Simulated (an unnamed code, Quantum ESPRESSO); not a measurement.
# Ca2SeO (invented, started as CuAu-ordered zincblende): band edges in two programs, part 2 of 4

Aim: do two plane-wave programs agree on the gap, masses and deformation potentials of Ca2SeO (invented, started as CuAu-ordered zincblende)?

Quantum ESPRESSO 7.5 and the unnamed code; DFT PBEsol, scalar-relativistic, plane waves, GBRV ultrasoft pseudopotentials (the session's first sound run).

So far, gap on the ground-state mesh (eV): step 2 (ground state, Quantum ESPRESSO) 1.83.

## (3) Bands over the whole zone, Quantum ESPRESSO

A mesh of 12×12×14 points at fixed density shows where the extrema lie and feeds the interpolation.

nscf.in reads:

```
 &control
  verbosity = 'high'
    calculation='nscf',
    prefix='x',
    outdir='./tmp',
    pseudo_dir='./pseudo',
 /
 &system
  nbnd = 26
    ibrav=0,
    nat=4,
    ntyp=3,
    ecutwfc=45.0,
    ecutrho=270.0,
    occupations='fixed',
 /
 &electrons
  diago_full_acc = .true.
  diago_thr_init = 1.0d-9
    conv_thr=1.0d-12,
    mixing_beta=0.7,
    electron_maxstep=100,
 /
ATOMIC_SPECIES
 O      15.9990  O.upf
 Se     78.9710  Se.upf
 Ca     40.0780  Ca.upf
CELL_PARAMETERS angstrom
     4.569271636    0.000000000    0.000000000
     0.000000000    4.569271636    0.000000000
     0.000000000    0.000000000    3.947503825
ATOMIC_POSITIONS crystal
 O      0.000000000   0.000000000   0.000000000
 Se     0.500000000   0.500000000   0.500000000
 Ca     0.000000000   0.500000000   0.000000000
 Ca     0.500000000   0.000000000   1.000000000
K_POINTS automatic
 12 12 14 0 0 0
```

Started as:

```console
$ OMP_NUM_THREADS=1 mpirun -n 4 pw.x -nk 4 -in nscf.in > nscf.out
```

What it wrote:

```text
[banner, memory and clock lines left out]
Program PWSCF v.7.5

     Atomic positions and unit cell read from directory:
     ./tmp/x.save/

     Message from routine setup:
     using ibrav=0 with symmetry is DISCOURAGED, use correct ibrav instead

     G-vector sticks info

     bravais-lattice index     =            0
     lattice parameter (alat)  =       8.6347  a.u.
     unit-cell volume          =     556.1771 (a.u.)^3
     number of atoms/cell      =            4
     number of atomic types    =            3
     number of electrons       =        32.00
     number of Kohn-Sham states=           26
     kinetic-energy cutoff     =      45.0000  Ry
     charge density cutoff     =     270.0000  Ry
     Exchange-correlation= SLA  PW   PSX  PSC
                           (   1   4  10   8   0   0   0)

     celldm(1)=   8.634672  celldm(2)=   0.000000  celldm(3)=   0.000000
     celldm(4)=   0.000000  celldm(5)=   0.000000  celldm(6)=   0.000000

     crystal axes: (cart. coord. in units of alat)
               a(1) = (   1.000000   0.000000   0.000000 )
               a(2) = (   0.000000   1.000000   0.000000 )
               a(3) = (   0.000000   0.000000   0.863924 )

     reciprocal axes: (cart. coord. in units 2 pi/alat)
               b(1) = (  1.000000  0.000000  0.000000 )
               b(2) = (  0.000000  1.000000  0.000000 )
               b(3) = (  0.000000  0.000000  1.157509 )

     PseudoPot. # 1 for O  read from file:
     ./pseudo/O.upf
     Pseudo is Ultrasoft + core correction, Zval =  6.0
     Using radial grid of  737 points,  5 beta functions with:
                l(1) =   0
                l(2) =   0
                l(3) =   1
                l(4) =   1
                l(5) =   2
     Q(r) pseudized with  8 coefficients,  rinner =    0.900   0.900   0.900
                                                       0.900   0.900

     PseudoPot. # 2 for Se read from file:
     ./pseudo/Se.upf
     Pseudo is Ultrasoft + core correction, Zval =  6.0
     Using radial grid of  877 points,  6 beta functions with:
                l(1) =   0
                l(2) =   0
                l(3) =   1
                l(4) =   1
                l(5) =   2
                l(6) =   2
     Q(r) pseudized with  8 coefficients,  rinner =    1.300   1.300   1.300
                                                       1.300   1.300

     PseudoPot. # 3 for Ca read from file:
     ./pseudo/Ca.upf
     Pseudo is Ultrasoft + core correction, Zval = 10.0
     Using radial grid of  845 points,  6 beta functions with:
                l(1) =   0
                l(2) =   0
                l(3) =   1
                l(4) =   1
                l(5) =   2
                l(6) =   2
     Q(r) pseudized with  8 coefficients,  rinner =    1.500   1.500   1.500
                                                       1.500   1.500

     atomic species   valence    mass     pseudopotential
     O                 6.00    15.99900     O ( 1.00)
     Se                6.00    78.97100     Se( 1.00)
     Ca               10.00    40.07800     Ca( 1.00)

     16 Sym. Ops., with inversion, found

   Cartesian axes

     site n.     atom                  positions (alat units)
         1        O      tau(   1) = (   0.0000000   0.0000000   0.0000000  )
         2        Se     tau(   2) = (   0.5000000   0.5000000   0.4319620  )
         3        Ca     tau(   3) = (   0.0000000   0.5000000   0.0000000  )
         4        Ca     tau(   4) = (   0.5000000   0.0000000   0.8639241  )

   Crystallographic axes

     site n.     atom                  positions (cryst. coord.)
         1        O      tau(   1) = (  0.0000000  0.0000000  0.0000000  )
         2        Se     tau(   2) = (  0.5000000  0.5000000  0.5000000  )
         3        Ca     tau(   3) = (  0.0000000  0.5000000  0.0000000  )
         4        Ca     tau(   4) = (  0.5000000  0.0000000  1.0000000  )

     number of k points=   224
                       cart. coord. in units 2pi/alat
        k(    1) = (   0.0000000   0.0000000   0.0000000), wk =   0.0009921
        k(    2) = (   0.0000000   0.0000000   0.0826792), wk =   0.0019841
        k(    3) = (   0.0000000   0.0000000   0.1653584), wk =   0.0019841
        k(    4) = (   0.0000000   0.0000000   0.2480377), wk =   0.0019841
        k(    5) = (   0.0000000   0.0000000   0.3307169), wk =   0.0019841
        k(    6) = (   0.0000000   0.0000000   0.4133961), wk =   0.0019841
        [...]

                       cryst. coord.
        k(    1) = (   0.0000000   0.0000000   0.0000000), wk =   0.0009921
        k(    2) = (   0.0000000   0.0000000   0.0714286), wk =   0.0019841
        k(    3) = (   0.0000000   0.0000000   0.1428571), wk =   0.0019841
        k(    4) = (   0.0000000   0.0000000   0.2142857), wk =   0.0019841
        k(    5) = (   0.0000000   0.0000000   0.2857143), wk =   0.0019841
        k(    6) = (   0.0000000   0.0000000   0.3571429), wk =   0.0019841
        [...]

     Dense  grid:    41667 G-vectors     FFT dimensions: (  45,  45,  40)

     Smooth grid:    22707 G-vectors     FFT dimensions: (  40,  40,  32)

     Check: negative core charge=   -0.000002

     The potential is recalculated from file :
     ./tmp/x.save/charge-density

     Starting wfcs are   28 randomized atomic wfcs

     Band Structure Calculation
     Davidson diagonalization with overlap

     Computing kpt #:     1  of    56 on this pool

     Computing kpt #:     2  of    56 on this pool

     Computing kpt #:     3  of    56 on this pool

     Computing kpt #:     4  of    56 on this pool

     Computing kpt #:     5  of    56 on this pool

     Computing kpt #:     6  of    56 on this pool

     Computing kpt #:     7  of    56 on this pool

     Computing kpt #:     8  of    56 on this pool

     Computing kpt #:     9  of    56 on this pool

     Computing kpt #:    10  of    56 on this pool

     Computing kpt #:    11  of    56 on this pool

     Computing kpt #:    12  of    56 on this pool

     Computing kpt #:    13  of    56 on this pool

     Computing kpt #:    14  of    56 on this pool

     Computing kpt #:    15  of    56 on this pool

     Computing kpt #:    16  of    56 on this pool

[...]
c_bands:  1 eigenvalues not converged

[...]
Computing kpt #:    49  of    56 on this pool

     Computing kpt #:    50  of    56 on this pool

     Computing kpt #:    51  of    56 on this pool

     Computing kpt #:    52  of    56 on this pool

     Computing kpt #:    53  of    56 on this pool

     Computing kpt #:    54  of    56 on this pool

     Computing kpt #:    55  of    56 on this pool

     Computing kpt #:    56  of    56 on this pool

     ethr =  1.00E-09,  avg # of iterations = 53.2

     End of band structure calculation

          k = 0.0000 0.0000 0.0000 (  2771 PWs)   bands (ev):

   -32.6417 -32.5293 -14.0132 -14.0132 -13.7907 -13.6720 -13.4891 -13.4891
    -9.0511  -5.5488   4.8373   4.8373   5.4087   6.0667   6.0667   6.2705
     8.0994   9.3598   9.4801   9.7757  10.6845  10.6845  13.1022  13.1022
    13.6329  13.6404

          k = 0.0000 0.0000 0.0827 (  2808 PWs)   bands (ev):

   -32.6414 -32.5291 -14.0124 -14.0124 -13.7969 -13.6754 -13.4888 -13.4888
    -9.0491  -5.5255   4.8280   4.8280   5.1877   6.0379   6.0379   6.1401
     8.3372   9.3758   9.7143   9.8556  10.7699  10.7699  13.0518  13.0518
    13.6357  13.6572

          k = 0.0000 0.0000 0.1654 (  2824 PWs)   bands (ev):

   -32.6407 -32.5285 -14.0101 -14.0101 -13.8142 -13.6849 -13.4880 -13.4880
    -9.0435  -5.4589   4.6418   4.8001   4.8001   5.9274   5.9637   5.9637
     8.8197   9.4217  10.0926  10.3423  11.0094  11.0094  12.9251  12.9251
    13.6439  13.7058

          k = 0.0000 0.0000 0.2480 (  2816 PWs)   bands (ev):

   -32.6396 -32.5277 -14.0068 -14.0068 -13.8389 -13.6986 -13.4868 -13.4868
    -9.0354  -5.3594   4.0051   4.7549   4.7549   5.7274   5.8723   5.8723
     9.3841   9.4903  10.4799  11.1597  11.3539  11.3539  12.7866  12.7866
    13.6557  13.7816

     [... levels at further points cut ...]
          k =-0.5000-0.5000-0.5788 (  2856 PWs)   bands (ev):

   -32.5782 -32.5782 -14.2900 -14.1799 -13.8085 -13.8085 -13.6233 -13.2845
    -8.0060  -5.1777   3.8098   4.1025   4.1025   4.6316   4.7293   4.7293
     9.7942   9.7942  11.3173  11.8740  12.1282  13.1972  13.1972  13.2485
    14.4724  14.4724

     highest occupied, lowest unoccupied level (ev):     6.2705    8.0994

     XML data file, pseudopotentials, collected wavefunctions
```

This step gave:

```
gap on the band mesh : 1.829 eV
```

## (4) Effective masses, Quantum ESPRESSO

The curvature is taken from levels at small steps around each extremum, in 13 directions and at two step lengths.

bands.in, as its differences from nscf.in of step 3:

```diff
@@ -2,3 +2,3 @@
   verbosity = 'high'
-    calculation='nscf',
+    calculation='bands',
     prefix='x',
@@ -36,3 +36,12 @@
  Ca     0.500000000   0.000000000   1.000000000
-K_POINTS automatic
- 12 12 14 0 0 0
+K_POINTS crystal
+ 159
+   0.000000000  0.000000000  0.000000000 1
+   0.005817777  0.000000000  0.000000000 1
+   0.000000000  0.005817777  0.000000000 1
+   0.000000000  0.000000000  0.005026118 1
+   0.004113790  0.004113790  0.000000000 1
+   0.004113790 -0.004113790  0.000000000 1
+   0.004113790  0.000000000  0.003554002 1
+   0.004113790  0.000000000 -0.003554002 1
+      [... 151 more points cut here ...]
```

Started as:

```console
$ OMP_NUM_THREADS=1 mpirun -n 4 pw.x -nk 4 -in bands.in > bands.out
```

What it wrote:

```text
[banner, memory and clock lines left out]
Program PWSCF v.7.5

     Atomic positions and unit cell read from directory:
     ./tmp/x.save/

     Message from routine setup:
     using ibrav=0 with symmetry is DISCOURAGED, use correct ibrav instead

     G-vector sticks info

     bravais-lattice index     =            0
     lattice parameter (alat)  =       8.6347  a.u.
     unit-cell volume          =     556.1771 (a.u.)^3
     number of atoms/cell      =            4
     number of atomic types    =            3
     number of electrons       =        32.00
     number of Kohn-Sham states=           26
     kinetic-energy cutoff     =      45.0000  Ry
     charge density cutoff     =     270.0000  Ry
     Exchange-correlation= SLA  PW   PSX  PSC
                           (   1   4  10   8   0   0   0)

     celldm(1)=   8.634672  celldm(2)=   0.000000  celldm(3)=   0.000000
     celldm(4)=   0.000000  celldm(5)=   0.000000  celldm(6)=   0.000000

     crystal axes: (cart. coord. in units of alat)
               a(1) = (   1.000000   0.000000   0.000000 )
               a(2) = (   0.000000   1.000000   0.000000 )
               a(3) = (   0.000000   0.000000   0.863924 )

     reciprocal axes: (cart. coord. in units 2 pi/alat)
               b(1) = (  1.000000  0.000000  0.000000 )
               b(2) = (  0.000000  1.000000  0.000000 )
               b(3) = (  0.000000  0.000000  1.157509 )

     PseudoPot. # 1 for O  read from file:
     ./pseudo/O.upf
     Pseudo is Ultrasoft + core correction, Zval =  6.0
     Using radial grid of  737 points,  5 beta functions with:
                l(1) =   0
                l(2) =   0
                l(3) =   1
                l(4) =   1
                l(5) =   2
     Q(r) pseudized with  8 coefficients,  rinner =    0.900   0.900   0.900
                                                       0.900   0.900

     PseudoPot. # 2 for Se read from file:
     ./pseudo/Se.upf
     Pseudo is Ultrasoft + core correction, Zval =  6.0
     Using radial grid of  877 points,  6 beta functions with:
                l(1) =   0
                l(2) =   0
                l(3) =   1
                l(4) =   1
                l(5) =   2
                l(6) =   2
     Q(r) pseudized with  8 coefficients,  rinner =    1.300   1.300   1.300
                                                       1.300   1.300

     PseudoPot. # 3 for Ca read from file:
     ./pseudo/Ca.upf
     Pseudo is Ultrasoft + core correction, Zval = 10.0
     Using radial grid of  845 points,  6 beta functions with:
                l(1) =   0
                l(2) =   0
                l(3) =   1
                l(4) =   1
                l(5) =   2
                l(6) =   2
     Q(r) pseudized with  8 coefficients,  rinner =    1.500   1.500   1.500
                                                       1.500   1.500

     atomic species   valence    mass     pseudopotential
     O                 6.00    15.99900     O ( 1.00)
     Se                6.00    78.97100     Se( 1.00)
     Ca               10.00    40.07800     Ca( 1.00)

     16 Sym. Ops., with inversion, found

   Cartesian axes

     site n.     atom                  positions (alat units)
         1        O      tau(   1) = (   0.0000000   0.0000000   0.0000000  )
         2        Se     tau(   2) = (   0.5000000   0.5000000   0.4319620  )
         3        Ca     tau(   3) = (   0.0000000   0.5000000   0.0000000  )
         4        Ca     tau(   4) = (   0.5000000   0.0000000   0.8639241  )

   Crystallographic axes

     site n.     atom                  positions (cryst. coord.)
         1        O      tau(   1) = (  0.0000000  0.0000000  0.0000000  )
         2        Se     tau(   2) = (  0.5000000  0.5000000  0.5000000  )
         3        Ca     tau(   3) = (  0.0000000  0.5000000  0.0000000  )
         4        Ca     tau(   4) = (  0.5000000  0.0000000  1.0000000  )

     number of k points=   159
                       cart. coord. in units 2pi/alat
        k(    1) = (   0.0000000   0.0000000   0.0000000), wk =   0.0125786
        k(    2) = (   0.0058178   0.0000000   0.0000000), wk =   0.0125786
        k(    3) = (   0.0000000   0.0058178   0.0000000), wk =   0.0125786
        k(    4) = (   0.0000000   0.0000000   0.0058178), wk =   0.0125786
        k(    5) = (   0.0041138   0.0041138   0.0000000), wk =   0.0125786
        k(    6) = (   0.0041138  -0.0041138   0.0000000), wk =   0.0125786
        [...]

                       cryst. coord.
        k(    1) = (   0.0000000   0.0000000   0.0000000), wk =   0.0125786
        k(    2) = (   0.0058178   0.0000000   0.0000000), wk =   0.0125786
        k(    3) = (   0.0000000   0.0058178   0.0000000), wk =   0.0125786
        k(    4) = (   0.0000000   0.0000000   0.0050261), wk =   0.0125786
        k(    5) = (   0.0041138   0.0041138   0.0000000), wk =   0.0125786
        k(    6) = (   0.0041138  -0.0041138   0.0000000), wk =   0.0125786
        [...]

     Dense  grid:    41667 G-vectors     FFT dimensions: (  45,  45,  40)

     Smooth grid:    22707 G-vectors     FFT dimensions: (  40,  40,  32)

     Check: negative core charge=   -0.000002

     The potential is recalculated from file :
     ./tmp/x.save/charge-density

     Starting wfcs are   28 randomized atomic wfcs

     Band Structure Calculation
     Davidson diagonalization with overlap

     Computing kpt #:     1  of    40 on this pool

     Computing kpt #:     2  of    40 on this pool

     Computing kpt #:     3  of    40 on this pool

     Computing kpt #:     4  of    40 on this pool

     Computing kpt #:     5  of    40 on this pool

     Computing kpt #:     6  of    40 on this pool

     Computing kpt #:     7  of    40 on this pool

     Computing kpt #:     8  of    40 on this pool

     Computing kpt #:     9  of    40 on this pool

     Computing kpt #:    10  of    40 on this pool

     Computing kpt #:    11  of    40 on this pool

     Computing kpt #:    12  of    40 on this pool

     Computing kpt #:    13  of    40 on this pool

     Computing kpt #:    14  of    40 on this pool

     Computing kpt #:    15  of    40 on this pool

     Computing kpt #:    16  of    40 on this pool

[...]
Computing kpt #:    33  of    40 on this pool

     Computing kpt #:    34  of    40 on this pool

     Computing kpt #:    35  of    40 on this pool

     Computing kpt #:    36  of    40 on this pool

     Computing kpt #:    37  of    40 on this pool

     Computing kpt #:    38  of    40 on this pool

     Computing kpt #:    39  of    40 on this pool

     Computing kpt #:    40  of    40 on this pool

     ethr =  1.00E-09,  avg # of iterations = 42.6

     End of band structure calculation

          k = 0.0000 0.0000 0.0000 (  2771 PWs)   bands (ev):

   -32.6417 -32.5293 -14.0132 -14.0132 -13.7907 -13.6720 -13.4891 -13.4891
    -9.0511  -5.5488   4.8373   4.8373   5.4087   6.0667   6.0667   6.2705
     8.0994   9.3598   9.4801   9.7757  10.6845  10.6845  13.1022  13.1022
    13.6329  13.6404

          k = 0.0058 0.0000 0.0000 (  2783 PWs)   bands (ev):

   -32.6417 -32.5293 -14.0132 -14.0132 -13.7907 -13.6720 -13.4892 -13.4891
    -9.0509  -5.5488   4.8368   4.8374   5.4086   6.0659   6.0665   6.2703
     8.0997   9.3603   9.4809   9.7762  10.6846  10.6851  13.1020  13.1025
    13.6329  13.6405

          k = 0.0000 0.0058 0.0000 (  2783 PWs)   bands (ev):

   -32.6417 -32.5293 -14.0132 -14.0132 -13.7907 -13.6720 -13.4892 -13.4891
    -9.0509  -5.5488   4.8368   4.8374   5.4086   6.0659   6.0665   6.2703
     8.0997   9.3603   9.4809   9.7762  10.6846  10.6851  13.1020  13.1025
    13.6329  13.6405

          k = 0.0000 0.0000 0.0058 (  2771 PWs)   bands (ev):

   -32.6417 -32.5293 -14.0132 -14.0132 -13.7907 -13.6720 -13.4891 -13.4891
    -9.0511  -5.5487   4.8373   4.8373   5.4076   6.0666   6.0666   6.2697
     8.1007   9.3598   9.4813   9.7761  10.6849  10.6849  13.1020  13.1020
    13.6329  13.6405

     [... levels at further points cut ...]
          k = 0.0336-0.5336-0.6123 (  2850 PWs)   bands (ev):

   -32.5856 -32.5739 -13.9331 -13.8662 -13.8382 -13.8280 -13.8065 -13.5935
    -8.4634  -5.1014   3.0725   3.8602   4.5422   4.7834   5.4355   6.0453
    10.5937  10.6400  10.7647  11.9215  12.0989  12.5105  12.8010  12.8367
    13.1393  14.1128

     XML data file, pseudopotentials, collected wavefunctions
```

Numbers from this step:

| Quantity | Value |
| --- | --- |
| gap | 1.829 eV |
| least direct gap at the extrema | 1.829 eV |

Principal masses from central differences at 0.008 and 0.03 1/Å; none where several bands meet, where no mass tensor could be fitted or where the gap at the point is too small for a parabola; 0.04 and 0.08 1/Å away from Γ, extrapolated to zero step, since the plane-wave count jumps with k. Band extrema:

```tsv
band	point	k1	k2	k3	valleys in the zone	degeneracy	E - E_VBM (eV)	direct gap there (eV)	m1 (m_e)	m2 (m_e)	m3 (m_e)	DOS mass of one valley (m_e)	conductivity mass (m_e)	non-parabolicity (1/eV)
conduction	Γ	0	0	0	1	1	1.829	1.829	0.177	0.739	0.739	0.459	0.359	-
valence	Γ	0	0	0	1	1	0	1.829	0.295	1.05	1.05	0.688	0.567	-
valence	R	0	-0.5	-0.5	2	1	-0.2022	4.512	0.704	1.13	1.6	1.09	1.03	-
```

Cartesian directions of the cell. Directional masses, by row:

```tsv
band	point	branch from the edge	offset from the edge (eV)	m along 100 (m_e)	m along 010 (m_e)	m along 001 (m_e)	m along 110 (m_e)	m along 101 (m_e)	m along 011 (m_e)	m along 111 (m_e)
conduction	Γ	1	0	0.739	0.739	0.177	0.738	0.286	0.286	0.359
valence	Γ	1	0	1.05	1.05	0.295	1.05	0.461	0.461	0.566
valence	R	1	0	0.704	1.6	1.13	0.978	0.869	1.33	1.03
```

The refined gap is 1.829 eV, within a few meV of the value on the ground-state mesh.

(Continued in part 3 of 4.)

[Launcher and loader lines and one remark on files are left out of these logs.]

[Logs are printed without paths, hosts, clocks, repeated set-up lines and the standing remarks that a program may print on its own settings, such as how far it seeks lower states.]

[Hosts, paths, dates, database ids (printed as entryN), source tags and the programs' standing remarks are cut or masked in the printed files.]
